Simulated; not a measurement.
# What other settings do to the phonons of SrMgBeAs2 (built on the sites of a database entry of SrMg2As2)

Wanted: the effect of changed and faulty phonon settings on SrMgBeAs2 (built on the sites of a database entry of SrMg2As2).

Method: DFT PBEsol, scalar-relativistic, plane waves, PAW.

Most raw output is cut from this account.

The structure was built from a prototype and need not be the compound's stable phase.

### Step 1. Set-up

Symmetry: P3m1, No. 156, trigonal system. Conventional cell: a = 4.191 Å, b = 4.191 Å, c = 7.163 Å, α = 90.00°, β = 90.00°, γ = 120.00°. Sr has 6 As at 3.07 to 3.14 Å nearest. Be has 4 As at 2.47 to 2.55 Å nearest. Mg has 4 As at 2.53 Å nearest. Nearest to As lie 1 Mg at 2.53 Å and 3 Be at 2.55 Å and 3 Sr at 3.07 Å. As has 1 Be at 2.47 Å and 3 Mg at 2.53 Å and 3 Sr at 3.14 Å nearest. Farther neighbours are not listed.

### Step 2. Linear response at the zone centre

The cell comes from relaxations at this level that are not shown. The zone centre comes first: it holds the modes that light can see, as far as symmetry allows. The response to a homogeneous field gives the Born charges and the dielectric tensor.

The input, input.yaml:

```yaml
crystal:
  lattice:
    - [4.1909592566, -2.8317e-06, 0.0]
    - [-2.095477176, 3.6294785983, 0.0]
    - [0.0, 0.0, 7.1629069033]
  atoms:
    - { symbol: Sr, position: [0.0, 0.0, 0.0043943886] }
    - { symbol: Be, position: [0.6666666667, 0.3333333333, 0.3805782138] }
    - { symbol: Mg, position: [0.3333333333, 0.6666666667, 0.6212977476] }
    - { symbol: As, position: [0.3333333333, 0.6666666667, 0.268369419] }
    - { symbol: As, position: [0.6666666667, 0.3333333333, 0.725360231] }
kpoints:
  mp_grid: { grid: [6, 6, 4] }
hamiltonian:
  xc: pbesol
scf:
  occupations: { method: fixed }
output:
  eigenvalues: true
phonons:
  method: dfpt
  dielectric: true
  rigid_motions: translations
```

The run is started by

```console
$ dft run input.yaml --threads 8 --pin off --max-ram 14336MiB --backend cpu --events-out ev --progress --plain --runs-dir out
```

The job ended after 47 s (8 threads of Intel Xeon Platinum 8375C at 2.90GHz (Ice Lake), shared host; peak memory 1.8 GiB).

This step gave:

| Quantity | Value |
| --- | --- |
| gap on the k-mesh | 0.9852 eV |
| volume per atom | 21.79 Å³ |
| sum-rule residual before enforcement | 2.03e-4 eV/Å² |
| miss of the charge sum rule | 0.01079 e |
| estimated error of the dielectric tensor | 0.04177 |
| estimated error of the Born charges | 0.02963 e |
| point group | 3m |
| highest optical mode at the zone centre (no LO-TO term) | 372.4 cm⁻¹ |
| lowest optical zone-centre mode | 94.57 cm⁻¹ |
| mean high-frequency dielectric constant | 9.505 |
| largest Born charge (third of the trace) | -2.823 e |
| mean static dielectric constant | 15.70 |
| top of the zone-centre spectrum with the field | 395.8 cm⁻¹ |

Without the LO-TO term. Patterns of degenerate modes are one choice out of their space. Modes at Γ, with each element's share of the kinetic energy:

```tsv
mode	frequency (cm⁻¹)	symmetry	Sr %	Be %	Mg %	As %
1	0.0	acoustic	32	3	9	55
2	0.0	acoustic	32	3	9	55
3	0.0	acoustic	32	3	9	55
4	94.6	E	6	0	15	79
5	94.6	E	6	0	15	79
6	125.5	E	61	3	1	35
7	125.5	E	61	3	1	35
8	148.8	A1	53	0	0	47
9	179.0	A1	12	0	6	81
10	281.7	E	0	86	3	10
11	281.7	E	0	86	3	10
12	306.3	A1	0	21	70	9
13	315.7	E	0	7	72	21
14	315.7	E	0	7	72	21
15	372.4	A1	3	75	14	8
```

Displacements in mode 5 (94.6 cm⁻¹), the largest set to 1:
```
Sr1 -0.35  0.00  0.00
Be2 -0.16  0.00  0.00
Mg3  1.00  0.00  0.00
As4 -0.88  0.00  0.00
As5  0.99  0.00  0.00
```

Displacements in mode 10 (281.7 cm⁻¹), the largest set to 1:
```
Sr1  0.01  0.00  0.00
Be2  1.00 -0.05  0.00
Mg3  0.12 -0.01  0.00
As4 -0.08  0.00  0.00
As5 -0.09  0.00  0.00
```

Before it was imposed, the acoustic sum rule was missed by 2.0e-4 eV/Å² and the charge sum rule by 0.011 e. Small misses are needed for a sound result but don't prove that mesh and cutoff are converged. The lowest optical mode is real, 94.6 cm⁻¹.

The log warns of the k mesh: “the force constants stand on the 6×6×4 k-mesh, whose period is 9.29 times the interband length at k = (0.0000, 0.0000, 0.0000), direct gap 1.500 eV, under 14: take them and everything formed from them as unconverged”.

### Step 3. Response at finite wavevector

Stability and thermal properties need the whole zone. Linear response on a 3×3×2 q mesh gives force constants as far as a supercell of that size would, and the tensors from the zone-centre run are typed in so that the long-range dipole term is interpolated apart.

input.yaml, the sections that differ from step 2:

```yaml
phonons:
  method: dfpt
  qmesh: [3, 3, 2]
  temperatures: { t_max: 1000, t_step: 50 }
  qpath:
    path:
      - [[0.0, 0.0, 0.0], [0.5, 0.0, 0.0], [0.33333333, 0.33333333, 0.0], [0.0, 0.0, 0.0], [0.0, 0.0, 0.5], [0.5, 0.0, 0.5], [0.33333333, 0.33333333, 0.5], [0.0, 0.0, 0.5]]
      - [[0.5, 0.0, 0.5], [0.5, 0.0, 0.0]]
      - [[0.33333333, 0.33333333, 0.5], [0.33333333, 0.33333333, 0.0]]
    npoints: 10
  non_analytic_term:
    high_frequency_dielectric_tensor: [[9.5135, 0.0, 0.0], [0.0, 9.5135, 0.0], [0.0, 0.0, 9.4875]]
    born_effective_charges:
      - { species: Sr, tensor: [[2.1661, 0.0, 0.0], [0.0, 2.1661, 0.0], [0.0, 0.0, 3.1164]] }
      - { species: Be, tensor: [[1.6341, 0.0, 0.0], [0.0, 1.6341, 0.0], [0.0, 0.0, 1.4091]] }
      - { species: Mg, tensor: [[1.6707, 0.0, 0.0], [0.0, 1.6707, 0.0], [0.0, 0.0, 1.4167]] }
      - { species: As, tensor: [[-2.8321, 0.0, 0.0], [0.0, -2.8321, 0.0], [0.0, 0.0, -2.7505]] }
      - { species: As, tensor: [[-2.6389, 0.0, 0.0], [0.0, -2.6389, 0.0], [0.0, 0.0, -3.1918]] }
    source: "zone-centre run at this cell"
# crystal, kpoints, hamiltonian, scf, output: as in step 2
```

Elapsed: 4 min, on 8 threads; peak memory 1.6 GiB.

Numbers from this step:

| Item | Value |
| --- | --- |
| sum-rule residual before enforcement | 1.04e-4 eV/Å² |
| lowest frequency on the path | 0 cm⁻¹ |
| highest frequency on the path or at a solved wavevector | 395.8 cm⁻¹ |
| lowest mode on the q mesh (acoustic modes at Γ apart) | 52.95 cm⁻¹ |

Frequencies (cm⁻¹) solved at each irreducible wavevector; negative means imaginary. Frequencies by wavevector, by row:

```tsv
q in reciprocal lattice units	star	mode 1	mode 2	mode 3	mode 4	mode 13	mode 14	mode 15
0 0 0	1	0	0	0	94.6	315.7	315.7	372.4
0 0 -0.5	1	53	53	76.1	76.1	315.3	315.3	395
0 0.3333 0	6	62.6	80.8	96.7	108.4	313.1	338.9	369.6
0 0.3333 -0.5	6	72.5	74	86.8	90.3	312.9	335.9	383.1
0.3333 0.3333 0	2	87.3	92.1	109.9	111.7	318.9	338.4	340.8
0.3333 0.3333 -0.5	2	88	100.5	102.9	110.8	317.9	346.1	347.4
```

Symmetry leaves 6 wavevectors to solve. The lowest mode among them, the acoustic zeros apart, lies at q = (0, 0, -0.5) and is real, 53.0 cm⁻¹.

### Step 4. Test: the unrelaxed cell

The change under test: the unrelaxed cell. Away from rest the second derivatives are not those of a minimum. Against the base run the input also has a 2×2×2 q mesh, its own field response in place of the typed tensors and a cap on SCF iterations.

The input, input.yaml:

```yaml
crystal:
  lattice:
    - [4.27245, 0.0, 0.0]
    - [-2.13622, 3.70005, 0.0]
    - [0.0, 0.0, 7.17305]
  atoms:
    - { symbol: Sr, position: [0.0, 0.0, 0.0] }
    - { symbol: Be, position: [0.66666667, 0.33333333, 0.37093538] }
    - { symbol: Mg, position: [0.33333333, 0.66666667, 0.62906462] }
    - { symbol: As, position: [0.33333333, 0.66666667, 0.26262806] }
    - { symbol: As, position: [0.66666667, 0.33333333, 0.73737194] }
kpoints:
  mp_grid: { grid: [6, 6, 4] }
hamiltonian:
  xc: pbesol
scf:
  occupations: { method: fixed }
  max_iter: 50
output:
  eigenvalues: true
phonons:
  method: dfpt
  dielectric: true
  rigid_motions: translations
  qmesh: [2, 2, 2]
  temperatures: { t_max: 1000, t_step: 50 }
  qpath:
    path:
      - [[0.0, 0.0, 0.0], [0.5, 0.0, 0.0], [0.33333333, 0.33333333, 0.0], [0.0, 0.0, 0.0], [0.0, 0.0, 0.5], [0.5, 0.0, 0.5], [0.33333333, 0.33333333, 0.5], [0.0, 0.0, 0.5]]
      - [[0.5, 0.0, 0.5], [0.5, 0.0, 0.0]]
      - [[0.33333333, 0.33333333, 0.5], [0.33333333, 0.33333333, 0.0]]
    npoints: 10
```

Run time: 2.3 min. Hardware: 8 threads; peak memory 1.8 GiB; 17 min of CPU time.

The run finished. A setting was moved off its sound value on purpose, so it serves as a test and not as the result.

The fault put into the input: phonons at the unrelaxed input cell.

### Step 5. Test: Methfessel-Paxton smearing 0.05 eV

The change under test: Methfessel-Paxton smearing 0.05 eV. Smearing changes how the states near the Fermi level or the gap screen a displacement. Against the base run the input also has a 2×2×2 q mesh and no typed dielectric and Born tensors.

The input, input.yaml:

```yaml
crystal:
  lattice:
    - [4.1909592566, -2.8317e-06, 0.0]
    - [-2.095477176, 3.6294785983, 0.0]
    - [0.0, 0.0, 7.1629069033]
  atoms:
    - { symbol: Sr, position: [0.0, 0.0, 0.0043943886] }
    - { symbol: Be, position: [0.6666666667, 0.3333333333, 0.3805782138] }
    - { symbol: Mg, position: [0.3333333333, 0.6666666667, 0.6212977476] }
    - { symbol: As, position: [0.3333333333, 0.6666666667, 0.268369419] }
    - { symbol: As, position: [0.6666666667, 0.3333333333, 0.725360231] }
kpoints:
  mp_grid: { grid: [6, 6, 4] }
hamiltonian:
  xc: pbesol
scf:
  occupations: { method: methfessel_paxton, width: 0.05 }
output:
  eigenvalues: true
phonons:
  method: dfpt
  qmesh: [2, 2, 2]
  temperatures: { t_max: 1000, t_step: 50 }
  qpath:
    path:
      - [[0.0, 0.0, 0.0], [0.5, 0.0, 0.0], [0.33333333, 0.33333333, 0.0], [0.0, 0.0, 0.0], [0.0, 0.0, 0.5], [0.5, 0.0, 0.5], [0.33333333, 0.33333333, 0.5], [0.0, 0.0, 0.5]]
      - [[0.5, 0.0, 0.5], [0.5, 0.0, 0.0]]
      - [[0.33333333, 0.33333333, 0.5], [0.33333333, 0.33333333, 0.0]]
    npoints: 10
```

It took 2.4 min on 8 threads; peak memory 1.9 GiB.

This step gave:

- sum-rule residual before enforcement: 1.03e-4 eV/Å²
- mean frequency: 196 cm⁻¹
- Debye temperature (second moment): 409 K
- logarithmic mean frequency: 169.3 cm⁻¹
- zero-point energy per atom: 36.44 meV
- heat capacity at 300 K: 22.84 J/(mol atoms K)
- vibrational entropy at 300 K: 31.25 J/(mol atoms K)
- edges of the widest gap between branches, on path and mesh: 197.2, 241.3 cm⁻¹

Frequencies (cm⁻¹) solved at each irreducible wavevector; negative means imaginary. Frequencies by wavevector, by row:

```tsv
q in reciprocal lattice units	star	mode 1	mode 2	mode 3	mode 4	mode 13	mode 14	mode 15
0 0 0	1	0	0	0	94.6	315.7	315.7	372.4
0 0 -0.5	1	53	53	76.1	76.1	315.3	315.3	395
0 -0.5 0	3	72.1	93.6	95.2	106.2	313.3	335.2	377.9
0 -0.5 -0.5	3	75.2	79.7	89.2	98.7	313.1	339.2	389.3
```

Without the LO-TO term. Patterns of degenerate modes are one choice out of their space. The modes at Γ (shares of kinetic energy by element, %):

(Unchanged from step 2.)

With Methfessel-Paxton smearing 0.05 eV the modes at Γ move by less than 0.1 cm⁻¹. The gap is many times the width, so the smearing changes the occupations by next to nothing.

### Step 6. Results

```
highest optical mode at the zone centre (no LO-TO term), base                               : 372 cm⁻¹
lowest optical zone-centre mode, base                                                       : 94.6 cm⁻¹
highest optical mode at the zone centre (no LO-TO term), Methfessel-Paxton smearing 0.05 eV : 372 cm⁻¹
lowest optical zone-centre mode, Methfessel-Paxton smearing 0.05 eV                         : 94.6 cm⁻¹
```

Of the tests that ran, the largest move (53.9 cm⁻¹) comes with the unrelaxed cell. With the unrelaxed cell the modes at Γ move by up to 53.9 cm⁻¹, and the result is not to be trusted. With Methfessel-Paxton smearing 0.05 eV the modes at Γ move by less than 0.1 cm⁻¹. The gap is many times the width, so the smearing changes the occupations by next to nothing. With the field response the log warns that the k mesh is coarse for the force constants too, so the frequencies may not be converged. The program warns that the interpolation holds no quadrupole term, so branches close to Γ can be off in this crystal. The starting cell was built on a prototype and not taken from a measurement, so the phase need not exist. These are harmonic frequencies at zero temperature: anharmonic shifts, linewidths and thermal expansion are left out.

[Logs are printed without paths, hosts, clocks, repeated set-up lines and the standing remarks that a program may print on its own settings, such as how far it seeks lower states.]

[Hosts, paths, dates, database ids (printed as entryN), source tags and the programs' standing remarks are cut or masked in the printed files.]
